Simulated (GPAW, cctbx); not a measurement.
# TiB2: what bonding does to one electron reflection, worked out

TiB2, P6/mmm (no. 191), a = 3.0334 Å, b = 3.0334 Å, c = 3.2233 Å, α = 90.00°, β = 90.00°, γ = 120.00°.

| atom | mult. | x | y | z |
| --- | --- | --- | --- | --- |
| Ti1 | 1 | 0 | 0 | 0 |
| B1 | 2 | 1/3 | 2/3 | 1/2 |

The structure was built from the AlB2 structure type, with a starting volume within about 10 % of a database entry's, and then relaxed; it need not be the stable form.

A DFT run (GPAW, PBE, 550 eV, 9×9×7 k-points (along the axes of the calculation cell), Fermi–Dirac width 0.1 eV) gives the static X-ray structure factor of 001 as 10.568 e for the conventional cell; superposed free atoms give 10.949 e. **Problem.** Find the Fourier component V of the crystal potential and the two-beam extinction distance at 200 kV in both cases.

### 1. Geometry

The cell volume is Ω = 25.69 Å³ and d(001) = 3.2233 Å, so g = 1/d = 0.3102 Å⁻¹.

### 2. The nuclei

Electrons feel nuclei as well as electrons, so the nuclear charges are summed with the same phases.

Phase sums Σ exp(2πi h·x), turned so that the total is real and positive: Ti +1.000, B -2.000. Then F_Z = 22 × (+1.000) + 5 × (-2.000) = 12.00 e. The electron term has the same sign for this reflection.

### 3. Mott–Bethe

Poisson's equation, term by term, gives V = (e/4πε₀)(F_Z − F)/(πΩg²), with e/4πε₀ = 14.3996 V Å.

The prefactor is 14.3996 × 3.2233²/(π × 25.69) = 1.85397 V per electron. Free atoms: (12.00 − 10.949) × 1.85397 = 1.949 V. Crystal: (12.00 − 10.568) × 1.85397 = 2.655 V. F changes by -3.48 % and V by +36.3 %: the same 0.38 e is measured against F_Z − F = 1.1 e in place of F = 10.9 e.

### 4. Extinction distance

In the two-beam case ξ = 1/(λU) with U = 2γm₀eV/h², that is ξ = 150.41 V Å²/(γλV).

At 200 kV, λ = 0.02508 Å and γ = 1.3914. Free atoms: ξ = 2212 Å. Crystal: ξ = 1624 Å. The thickness fringes go as sin²(πt/ξ), so the two patterns slip by a quarter of a period when t|1/ξ₁ − 1/ξ₀| = 1/4, at t ≈ 153 nm. Thermal motion, absorption and many-beam coupling, left out here, change a real pattern.

### 5. Answer

V(001) is 2.65 V against 1.95 V, and ξ is 1624 against 2212 Å. Limits: static atoms, two beams.

Run times and hardware (TiB2), all on 1 thread of Intel Xeon at 2.80GHz (Skylake/Cascade Lake), shared host:

| program | run | level | atoms | k-mesh | cutoff | wall time |
| --- | --- | --- | --- | --- | --- | --- |
| GPAW | relaxation | PBE | 3 | 7×7×6 | 670 eV | 90 s |
| GPAW | SCF and density | PBE | 3 | 9×9×7 | 550 eV | 32 s |
| cctbx | structure factors | – | – | – | – | 0.37 s |

Each time is that of one step. Some steps read the files of earlier runs, which need not all be listed here.
